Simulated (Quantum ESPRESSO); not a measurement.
**Mg2SO (invented, alpha-NaFeO2 type): band edges, effective masses and transport**

Wanted: the gap, valleys, effective masses and constant-relaxation-time transport of Mg2SO (invented, alpha-NaFeO2 type).

Calculated with Quantum ESPRESSO 7.5; DFT PBE, scalar-relativistic, plane waves, GBRV ultrasoft pseudopotentials.

## 1. The starting structure

The structure is trigonal, space group R-3m (No. 166). Conventional cell: a = 3.309 Å, b = 3.309 Å, c = 16.212 Å, α = 90.00°, β = 90.00°, γ = 120.00°. Nearest to O lie 6 Mg at 2.34 Å. S has 6 Mg at 2.34 Å nearest. Nearest to Mg lie 3 O at 2.34 Å and 3 S at 2.34 Å. Farther neighbours and most contacts between anions are not listed.

## 2. A first look on a coarse mesh

A coarse mesh with broad smearing shows cheaply whether there is a gap and how far the cell is from rest. The later settings follow from it.

probe.in reads:

```
&control
   calculation = 'scf'
   prefix = 'x'
   outdir = './tmp'
   pseudo_dir = './pseudo'
   tprnfor = .true.
   tstress = .true.
   verbosity = 'high'
/
&system
   ibrav = 0
   nat = 4
   ntyp = 3
   ecutwfc = 45.0
   ecutrho = 270.0
   occupations = 'smearing'
   smearing = 'gaussian'
   degauss = 0.01
/
&electrons
   conv_thr = 1.0d-07
   mixing_beta = 0.7
   electron_maxstep = 100
/
ATOMIC_SPECIES
 O      15.9990  O.upf
 S      32.0600  S.upf
 Mg     24.3050  Mg.upf
CELL_PARAMETERS angstrom
     1.654629951    0.955301047    5.403999000
    -1.654629951    0.955301047    5.403999000
     0.000000000   -1.910602095    5.403999000
ATOMIC_POSITIONS crystal
 O      0.000000000   0.000000000   0.000000000
 S      0.500000000   0.500000000   0.500000000
 Mg     0.250000000   0.250000000   0.250000000
 Mg     0.750000000   0.750000000   0.750000000
K_POINTS automatic
 6 6 6 0 0 0
```

Launch:

```console
> OMP_NUM_THREADS=1 mpirun -n 4 pw.x -nk 4 -in probe.in > probe.out
```

The log of the run:

```text
Program PWSCF v.7.5

     This program is part of the open-source Quantum ESPRESSO suite
     for quantum simulation of materials; please cite
         "P. Giannozzi et al., J. Phys.:Condens. Matter 21 395502 (2009);
         "P. Giannozzi et al., J. Phys.:Condens. Matter 29 465901 (2017);
         "P. Giannozzi et al., J. Chem. Phys. 152 154105 (2020);
     in publications or presentations arising from this work. More details at

     Message from routine setup:
     using ibrav=0 with symmetry is DISCOURAGED, use correct ibrav instead

     G-vector sticks info
     --------------------
     sticks:   dense  smooth     PW     G-vecs:    dense   smooth      PW
     Sum        1403     933    307                25925    14149    2713

     Using Slab Decomposition

     bravais-lattice index     =            0
     lattice parameter (alat)  =      10.8315  a.u.
     unit-cell volume          =     345.8631 (a.u.)^3
     number of atoms/cell      =            4
     number of atomic types    =            3
     number of electrons       =        32.00
     number of Kohn-Sham states=           20
     kinetic-energy cutoff     =      45.0000  Ry
     charge density cutoff     =     270.0000  Ry
     scf convergence threshold =      1.0E-07
     mixing beta               =       0.7000
     number of iterations used =            8  plain     mixing
     Exchange-correlation=  SLA  PW   PBX  PBC
                           (   1   4   3   4   0   0   0)

     celldm(1)=  10.831544  celldm(2)=   0.000000  celldm(3)=   0.000000
     celldm(4)=   0.000000  celldm(5)=   0.000000  celldm(6)=   0.000000

     crystal axes: (cart. coord. in units of alat)
               a(1) = (   0.288675   0.166667   0.942809 )
               a(2) = (  -0.288675   0.166667   0.942809 )
               a(3) = (   0.000000  -0.333333   0.942809 )

     reciprocal axes: (cart. coord. in units 2 pi/alat)
               b(1) = (  1.732051  1.000000  0.353553 )
               b(2) = ( -1.732051  1.000000  0.353553 )
               b(3) = (  0.000000 -2.000000  0.353553 )

     PseudoPot. # 1 for O  read from file:
     ./pseudo/O.upf
     Pseudo is Ultrasoft + core correction, Zval =  6.0
     Using radial grid of  737 points,  5 beta functions with:
                l(1) =   0
                l(2) =   0
                l(3) =   1
                l(4) =   1
                l(5) =   2
     Q(r) pseudized with  8 coefficients,  rinner =    0.900   0.900   0.900
                                                       0.900   0.900

     PseudoPot. # 2 for S  read from file:
     ./pseudo/S.upf
     Pseudo is Ultrasoft + core correction, Zval =  6.0
     Using radial grid of  907 points,  6 beta functions with:
                l(1) =   0
                l(2) =   0
                l(3) =   1
                l(4) =   1
                l(5) =   2
                l(6) =   2
     Q(r) pseudized with  8 coefficients,  rinner =    1.300   1.300   1.300
                                                       1.300   1.300

     PseudoPot. # 3 for Mg read from file:
     ./pseudo/Mg.upf
     Pseudo is Ultrasoft, Zval = 10.0
     Using radial grid of  821 points,  7 beta functions with:
                l(1) =   0
                l(2) =   0
                l(3) =   0
                l(4) =   1
                l(5) =   1
                l(6) =   2
                l(7) =   2
     Q(r) pseudized with  8 coefficients,  rinner =    1.200   1.200   1.200
                                                       1.200   1.200

     atomic species   valence    mass     pseudopotential
     O                 6.00    15.99900     O ( 1.00)
     S                 6.00    32.06000     S ( 1.00)
     Mg               10.00    24.30500     Mg( 1.00)

     12 Sym. Ops., with inversion, found

                                    s                        frac. trans.

      isym =  1     identity

 cryst.   s( 1) = (     1          0          0      )
                  (     0          1          0      )
                  (     0          0          1      )

 cart.    s( 1) = (  1.0000000  0.0000000  0.0000000 )
                  ( -0.0000000  1.0000000 -0.0000000 )
                  ( -0.0000000 -0.0000000  1.0000000 )

      isym =  2     180 deg rotation - cart. axis [1,0,0]

 cryst.   s( 2) = (     0         -1          0      )
                  (    -1          0          0      )
                  (     0          0         -1      )

 cart.    s( 2) = (  1.0000000 -0.0000000 -0.0000000 )
                  (  0.0000000 -1.0000000  0.0000000 )
                  (  0.0000000  0.0000000 -1.0000000 )

      isym =  3     120 deg rotation - cryst. axis [0,0,1]

 cryst.   s( 3) = (     0          1          0      )
                  (     0          0          1      )
                  (     1          0          0      )

 cart.    s( 3) = ( -0.5000000 -0.8660254 -0.0000000 )
                  (  0.8660254 -0.5000000 -0.0000000 )
                  ( -0.0000000  0.0000000  1.0000000 )

      isym =  4     120 deg rotation - cryst. axis [0,0,-1]

 cryst.   s( 4) = (     0          0          1      )
                  (     1          0          0      )
                  (     0          1          0      )

 cart.    s( 4) = ( -0.5000000  0.8660254  0.0000000 )
                  ( -0.8660254 -0.5000000 -0.0000000 )
                  ( -0.0000000  0.0000000  1.0000000 )

      isym =  5     180 deg rotation - cryst. axis [0,1,0]

 cryst.   s( 5) = (    -1          0          0      )
[...]
cart.    s( 5) = ( -0.5000000 -0.8660254 -0.0000000 )
[...]
isym =  6     180 deg rotation - cryst. axis [1,1,0]

 cryst.   s( 6) = (     0          0         -1      )
[...]
cart.    s( 6) = ( -0.5000000  0.8660254  0.0000000 )
[...]
isym =  7     inversion

 cryst.   s( 7) = (    -1          0          0      )
[...]
cart.    s( 7) = ( -1.0000000 -0.0000000 -0.0000000 )
[...]
isym =  8     inv. 180 deg rotation - cart. axis [1,0,0]

 cryst.   s( 8) = (     0          1          0      )
[...]
cart.    s( 8) = ( -1.0000000  0.0000000  0.0000000 )
[...]
isym =  9     inv. 120 deg rotation - cryst. axis [0,0,1]

 cryst.   s( 9) = (     0         -1          0      )
[...]
cart.    s( 9) = (  0.5000000  0.8660254  0.0000000 )
[...]
isym = 10     inv. 120 deg rotation - cryst. axis [0,0,-1]

[...]
k =-0.2887-0.1667 0.2946 (  1780 PWs)   bands (ev):

[...]
k =-0.2887 1.5000 0.0000 (  1753 PWs)   bands (ev):

[...]
k =-0.2887 1.1667 0.0589 (  1758 PWs)   bands (ev):

[...]
k =-0.2887 0.8333 0.1179 (  1758 PWs)   bands (ev):

[...]
k = 1.1547 0.6667-0.2946 (  1759 PWs)   bands (ev):

[...]
k = 1.1547 0.3333-0.2357 (  1765 PWs)   bands (ev):

[...]
k = 1.1547-0.0000-0.1768 (  1764 PWs)   bands (ev):

[...]
occupation numbers
[...]
k = 0.8660 0.5000-0.1768 (  1765 PWs)   bands (ev):

[...]
occupation numbers
[...]
k =-0.0000 0.0000 0.3536 (  1777 PWs)   bands (ev):

[...]
occupation numbers
[...]
k =-0.0000 1.6667 0.0589 (  1764 PWs)   bands (ev):

[...]
occupation numbers
[...]
k =-0.0000 1.3333 0.1179 (  1740 PWs)   bands (ev):

[...]
12.7820  13.0958  15.1604  16.0553

     occupation numbers
[...]
0.0000   0.0000   0.0000   0.0000

          k = 1.4434 0.8333-0.2357 (  1762 PWs)   bands (ev):

[...]
13.4017  14.1807  15.2451  16.2268

     occupation numbers
[...]
0.0000   0.0000   0.0000   0.0000

          k = 1.4434 0.5000-0.1768 (  1754 PWs)   bands (ev):

   -66.3891 -66.3890 -33.1757 -33.1732 -33.1647 -33.1637 -33.1613 -33.1612
    -8.0747  -5.0934   3.6389   3.8120   5.7267   6.1675   6.5299   6.6821
    13.5583  14.7047  14.8508  16.0860

     occupation numbers
     1.0000   1.0000   1.0000   1.0000   1.0000   1.0000   1.0000   1.0000
     1.0000   1.0000   1.0000   1.0000   1.0000   1.0000   1.0000   1.0000
     0.0000   0.0000   0.0000   0.0000

          k = 0.0000 0.0000-0.5303 (  1780 PWs)   bands (ev):

   -66.3900 -66.3897 -33.1727 -33.1683 -33.1585 -33.1585 -33.1581 -33.1581
    -8.3443  -5.9660   3.5047   5.5389   7.0554   7.0554   7.3643   7.3643
    12.8401  13.7956  15.7014  15.8485

     occupation numbers
     1.0000   1.0000   1.0000   1.0000   1.0000   1.0000   1.0000   1.0000
     1.0000   1.0000   1.0000   1.0000   1.0000   1.0000   1.0000   1.0000
     0.0000   0.0000   0.0000   0.0000

     the Fermi energy is     9.4407 ev

!    total energy              =    -307.38722979 Ry
     estimated scf accuracy    <          2.9E-09 Ry
     smearing contrib. (-TS)   =      -0.00000000 Ry
     internal energy E=F+TS    =    -307.38722979 Ry

     The total energy is F=E-TS. E is the sum of the following terms:
     one-electron contribution =    -187.49330806 Ry
     hartree contribution      =     100.71336553 Ry
     xc contribution           =     -50.02472005 Ry
     ewald contribution        =    -170.58256721 Ry

     convergence has been achieved in   8 iterations

     Forces acting on atoms (cartesian axes, Ry/au):

     atom    1 type  1   force =    -0.00000000   -0.00000000    0.00000000
     atom    2 type  2   force =     0.00000000    0.00000000   -0.00000000
     atom    3 type  3   force =    -0.00000000   -0.00000000    0.13459343
     atom    4 type  3   force =     0.00000000    0.00000000   -0.13459343
     The non-local contrib.  to forces
     atom    1 type  1   force =     0.00000000   -0.00000000   -0.00000000
     atom    2 type  2   force =    -0.00000000   -0.00000000   -0.00000000
     atom    3 type  3   force =    -0.00000000    0.00000000    0.06730970
     atom    4 type  3   force =     0.00000000   -0.00000000   -0.06730970
     The ionic contribution  to forces
     atom    1 type  1   force =     0.00000000   -0.00000000    0.00000000
     atom    2 type  2   force =    -0.00000000   -0.00000000    0.00000000
     atom    3 type  3   force =    -0.00000000   -0.00000000    0.00000000
     atom    4 type  3   force =    -0.00000000   -0.00000000    0.00000000
     The local contribution  to forces
     atom    1 type  1   force =    -0.00000000   -0.00000000    0.00000000
     atom    2 type  2   force =     0.00000000    0.00000000    0.00000000
     atom    3 type  3   force =    -0.00000000    0.00000000    0.06750857
     atom    4 type  3   force =     0.00000000   -0.00000000   -0.06750857
     The core correction contribution to forces
[...]
The Hubbard contrib.    to forces
     atom    1 type  1   force =     0.00000000    0.00000000    0.00000000
     atom    2 type  2   force =     0.00000000    0.00000000    0.00000000
     atom    3 type  3   force =     0.00000000    0.00000000    0.00000000
     atom    4 type  3   force =     0.00000000    0.00000000    0.00000000
     The SCF correction term to forces
     atom    1 type  1   force =    -0.00000000   -0.00000000    0.00000000
     atom    2 type  2   force =    -0.00000000   -0.00000000    0.00000000
     atom    3 type  3   force =    -0.00000000    0.00000000   -0.00022484
     atom    4 type  3   force =    -0.00000000   -0.00000000    0.00022484

     Total force =     0.190344     Total SCF correction =     0.000318

     Computing stress (Cartesian axis) and pressure

          total   stress  (Ry/bohr**3)                   (kbar)     P=      115.75
   0.00085564  -0.00000000   0.00000000          125.87       -0.00        0.00
  -0.00000000   0.00085564   0.00000000           -0.00      125.87        0.00
  -0.00000000   0.00000000   0.00064926           -0.00        0.00       95.51

     kinetic stress (kbar)  15595.88      0.00     -0.00
                                0.00  15595.88      0.00
                               -0.00      0.00  15573.14

     local   stress (kbar)  -5411.53      0.00      0.00
                                0.00  -5411.53      0.00
                                0.00      0.00  -5406.06

     nonloc. stress (kbar)   6222.05     -0.00     -0.00
                                0.00   6222.05      0.00
                               -0.00      0.00   6216.81

     hartree stress (kbar)  14281.18     -0.00     -0.00
                               -0.00  14281.18     -0.00
                               -0.00     -0.00  14273.81

     exc-cor stress (kbar)  -4598.85      0.00     -0.00
                                0.00  -4598.85     -0.00
                               -0.00     -0.00  -4599.87

     corecor stress (kbar)  -1778.37     -0.00      0.00
                               -0.00  -1778.37      0.00
                                0.00      0.00  -1777.84

     ewald   stress (kbar) -24184.48     -0.00     -0.00
                               -0.00 -24184.48     -0.00
                               -0.00     -0.00 -24184.48

     hubbard stress (kbar)      0.00      0.00      0.00
                                0.00      0.00      0.00
                                0.00      0.00      0.00

     DFT-D   stress (kbar)      0.00      0.00      0.00
[...]
XDM     stress (kbar)      0.00      0.00      0.00
[...]
dft-nl  stress (kbar)      0.00      0.00      0.00
                                0.00      0.00      0.00
                                0.00      0.00      0.00

     TS-vdW  stress (kbar)      0.00      0.00      0.00
                                0.00      0.00      0.00
                                0.00      0.00      0.00

     MDB     stress (kbar)      0.00      0.00      0.00
                                0.00      0.00      0.00
                                0.00      0.00      0.00

     3D-RISM stress (kbar)      0.00      0.00      0.00
                                0.00      0.00      0.00
                                0.00      0.00      0.00

     Writing all to output data dir ./tmp/x.save/ :
     XML data file, charge density, pseudopotentials, collected wavefunctions

   JOB DONE.
```

The job ended after 13 s (4 MPI ranks of Arm Neoverse V1, shared host; peak memory 0.1 GiB).

Numbers from this step:

```yaml
free_energy: -4182.2163 eV
energy_per_atom: -1045.5541 eV
volume_per_atom: 12.81 Å³
pressure: 11.58 GPa
gap_on_the_ground_state_mesh: 3.128 eV
```

Force by atom:

```tsv
atom	x (eV/Å)	y (eV/Å)	z (eV/Å)	size
O1	0.00	0.00	0.00	0.00
S2	0.00	0.00	0.00	0.00
Mg3	0.00	0.00	3.46	3.46
Mg4	0.00	0.00	-3.46	3.46
```

The cell starts compressed (11.6 GPa), and the mesh shows a gap of 3.13 eV.

(Continued in part 2 of 6.)

[Launcher and loader lines and one remark on files are left out of these logs.]

[Logs are printed without paths, hosts, clocks, repeated set-up lines and the standing remarks that a program may print on its own settings, such as how far it seeks lower states.]

[Hosts, paths, dates, database ids (printed as entryN), source tags and the programs' standing remarks are cut or masked in the printed files.]
